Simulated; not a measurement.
# linear Cs chain: period, moment and channels by functional, part 2 of 2

How many channels does the linear Cs chain carry, and how sure is the answer?

DFT PBE, plane waves, PAW; relaxation of a chain's period (the session's first sound run).

So far, conductance of the lead as this run defines it (G₀): 1.000 in steps 3, 5, 7 and 9.

### Step 12. Relaxing the period

This step: DFT PBE, plane waves, PAW; relaxation of a chain's period.

No moment formed, so a run without spin should agree; this checks it and saves time.

The input, input.yaml:

```yaml
crystal:
  lattice:
    - [7.5, 0.0, 0.0]
    - [0.0, 7.5, 0.0]
    - [0.0, 0.0, 4.5384]
  atoms:
    - { symbol: Cs, position: [0.5, 0.5, 0.0] }
kpoints:
  mp_grid: { grid: [1, 1, 18] }
scf:
  occupations: { method: fermi_dirac, width: 0.05 }
hamiltonian:
  xc: pbe
relax:
  cell: { fix: [a, b, alpha, beta, gamma] }
  max_steps: 60
```

Started as:

```bash
$ dft run input.yaml --threads 4 --pin off --max-ram 8192MiB --backend cpu --events-out ev --progress --plain --runs-dir out
```

Elapsed: 2.3 s, on 4 threads of Arm Neoverse V2, shared host; peak memory 0.45 GiB.

The cell's length comes to 4.961 Å, -0.0 % against the first run, with spin left out.

### Step 13. Side by side

Times are for 4 threads of Arm Neoverse V2, shared host. The runs compared:

```tsv
no.	level	cell length along the wire (Å)	absolute moment (μB)	time	memory (GiB)
1	PBE	4.961	0	5.9 s	0.48
2	r2SCAN	5.063	7.90e-4	29 s	1.1
3	PBEsol	4.883	0	5.4 s	0.48
4	RPBE	5.143	0	6.8 s	0.5
5	PBE, NC files	4.963	0	9.5 s	0.6
6	PBE, no spin	4.961	0	2.3 s	0.45
```

### Step 14. Two-component spinors

This step: DFT PBE, plane waves, fully relativistic PAW; channels of a perfect chain with spin-orbit coupling.

Spin-orbit coupling mixes the spins and splits bands that cross or touch without it, so it can open or close channels. Fully relativistic datasets take the place of the scalar ones. The window is narrow, since spinor matrices are twice as large.

The input, input.yaml:

```yaml
crystal:
  lattice:
    - [7.5, 0.0, 0.0]
    - [0.0, 7.5, 0.0]
    - [0.0, 0.0, 4.9610534131]
  atoms:
    - { symbol: Cs, position: [0.5, 0.5, 0.0] }
kpoints:
  mp_grid: { grid: [1, 1, 17] }
  band_path: { path: ["Γ", Z], npoints: 60 }
scf:
  occupations: { method: fermi_dirac, width: 0.05 }
hamiltonian:
  xc: pbe
  pseudopotentials: { kind: paw_fr }
output:
  transmission:
    e_range: [-0.42, 0.42]
    de: 0.035
    kmesh: [1, 1]
    reduced_basis: false
    leads: [[0, 0]]
magnetization:
  noncollinear: true
  spin_orbit: true
```

Run time: 4.8 min. Hardware: 4 threads; peak memory 3.9 GiB; 17 min of CPU time.

Numbers from this step:

- energy at zero smearing: -5675.0191 eV
- channels at the energy nearest the Fermi level, both spins: 2

The open channels of the lead, both spins stays at 2 for energy from -0.42 to 0.42 eV.

The slowest values at each energy, most degenerate partners merged, listed up to 1.5 1/Å. The Im kz of the slowest decaying states by energy, zero at the Fermi level:

```tsv
energy (eV)	decay 1 (Å⁻¹)	decay 2 (Å⁻¹)	decay 3 (Å⁻¹)	decay 4 (Å⁻¹)
-0.420	0.556	0.676	0.690	0.766
-0.385	0.551	0.672	0.685	0.760
-0.350	0.545	0.667	0.681	0.753
-0.315	0.539	0.663	0.676	0.747
-0.280	0.533	0.658	0.672	0.741
-0.245	0.527	0.654	0.667	0.734
-0.210	0.521	0.649	0.663	0.727
-0.175	0.515	0.645	0.658	0.721
-0.140	0.509	0.640	0.653	0.714
-0.105	0.503	0.636	0.649	0.707
-0.070	0.497	0.631	0.644	0.700
-0.035	0.491	0.626	0.639	0.693
0.000	0.485	0.621	0.634	0.686
0.035	0.479	0.616	0.629	0.679
0.070	0.473	0.611	0.624	0.672
0.105	0.467	0.606	0.619	0.665
0.140	0.460	0.601	0.614	0.657
0.175	0.454	0.596	0.608	0.650
0.210	0.448	0.591	0.603	0.642
0.245	0.441	0.586	0.598	0.635
0.280	0.435	0.580	0.592	0.627
0.315	0.428	0.575	0.587	0.619
0.350	0.422	0.570	0.581	0.611
0.385	0.415	0.564	0.575	0.603
0.420	0.409	0.558	0.570	0.595
```

The electronic bands at the labelled points (eV, zero at the Fermi level):

```tsv
point	band 9	band 10	band 11	band 12	band 13	band 14	band 15	band 16
Γ	-0.50	-0.50	1.51	1.51	1.63	1.63	2.50	2.50
halfway	0.00	0.00	1.93	1.93	2.02	2.02	2.19	2.19
Z	1.12	1.12	1.35	1.35	1.89	1.89	1.91	1.91
```

At the computed energy nearest the Fermi level there are 2 spinor channels, and the thermal average gives 1.000 G₀.

### Step 15. A repeat with changed settings: basis.ecutwfc = "450 eV" and basis.ecutrho_ratio = 8

This step: DFT PBE, plane waves, PAW; channels and complex bands of a perfect chain; changed: basis.ecutwfc = "450 eV", basis.ecutrho_ratio = 8.

The atoms of the run on the perfect lead (PBE) are kept and the input is varied, to see whether the result depends on it. The ELF is not written this time.

input.yaml, the sections that differ from step 14:

```yaml
hamiltonian:
  xc: pbe
output:
  transmission:
    e_range: [-2, 2]
    de: 0.035
    kmesh: [1, 1]
    reduced_basis: true
    leads: [[0, 0]]
  dos: { projected: true, e_range: [-6, 4] }
  write_potential: true
  write_density: true
  volumetric_format: npy
basis:
  ecutwfc: "450 eV"
  ecutrho_ratio: 8
# crystal, kpoints, scf: as in step 14
# magnetization: removed
```

Wall time 12 s (4 threads); peak memory 0.58 GiB; 43 s of CPU time.

Numbers from this step:

| Quantity | Value |
| --- | --- |
| energy at zero smearing | -5670.7667 eV |

Table of open channels of the lead, one spin by energy, zero at the Fermi level:

```tsv
energy (eV)	open channels of the lead, one spin
-0.600	0
-0.495	1
-0.390	1
-0.285	1
-0.215	1
-0.110	1
-0.005	1
0.100	1
0.205	1
0.310	1
0.415	1
0.485	1
0.590	1
0.695	1
0.800	1
0.905	1
1.010	1
1.115	1
1.185	0
1.290	0
1.395	1
1.500	1
1.605	2
1.710	3
1.815	3
1.885	3
```

It took 12 s against 12 s for the run it varies, and the conductance is 1.000 G₀ against 1.000 G₀.

The channels at the energy nearest the Fermi level, one spin and conductance of the lead as this run defines it stay within 0.2 % plus 0.001 of the run it varies.

### Step 16. The same system on other settings

This step: DFT PBE, plane waves, PAW; channels and complex bands of a perfect chain; changed: output.transmission.temperature = 400.0, output.transmission.reduced_basis = false.

Changes to input.yaml since step 15:

```diff
@@ -19,4 +19,5 @@
     kmesh: [1, 1]
-    reduced_basis: true
+    reduced_basis: false
     leads: [[0, 0]]
+    temperature: 400.0
   dos: { projected: true, e_range: [-6, 4] }
@@ -25,4 +26 @@
   volumetric_format: npy
-basis:
-  ecutwfc: "450 eV"
-  ecutrho_ratio: 8
```

The job ended after 2 min (4 threads; peak memory 3.2 GiB; 7.9 min of CPU time).

Open channels of the lead, one spin against energy, zero at the Fermi level:

```tsv
energy (eV)	open channels of the lead, one spin
-0.600	0
-0.390	1
-0.215	1
-0.005	1
0.205	1
0.415	1
0.590	1
0.800	1
1.010	1
1.185	0
1.395	1
1.605	2
1.815	3
```

It took 2 min against 12 s for the run it varies, and the conductance is 1.000 G₀ against 1.000 G₀.

The channels at the energy nearest the Fermi level, one spin and conductance of the lead as this run defines it stay within 0.2 % plus 0.001 of the run it varies.

### Step 17. Results

```yaml
cell_length_pbe: 4.961 Å
cell_length_r2scan: 5.063 Å
cell_length_pbesol: 4.883 Å
cell_length_rpbe: 5.143 Å
cell_length_pbe_nc_files: 4.963 Å
cell_length_pbe_no_spin: 4.961 Å
conductance_pbe: 1.000 G₀
conductance_r2scan: 1.000 G₀
conductance_pbesol: 1.000 G₀
conductance_rpbe: 1.000 G₀
conductance_with_spin_orbit_coupling: 1.000 G₀
```

In words: Under PBE the cell's length is 4.96 Å, no moment survives, and it is a metal with 1 channel a spin next to the Fermi level, 1.000 G₀ at 300 K. The cell's length spans 5.3 % over the functionals, shortest under PBEsol and longest under RPBE. A perfect wire passes every open channel, so the conductance counts half a G₀ for each forward-moving state at the Fermi level, spin by spin. Transport is coherent and elastic here: the atoms are frozen, so scattering by vibrations plays no part. The box is narrow for bonds this long, so the chain feels its sideways images. The lead's cell of one atom keeps the chain straight and evenly spaced; a zigzag or dimerised form may lie lower.

[Logs are printed without paths, hosts, clocks, repeated set-up lines and the standing remarks that a program may print on its own settings, such as how far it seeks lower states.]

[Hosts, paths, dates, database ids (printed as entryN), source tags and the programs' standing remarks are cut or masked in the printed files.]
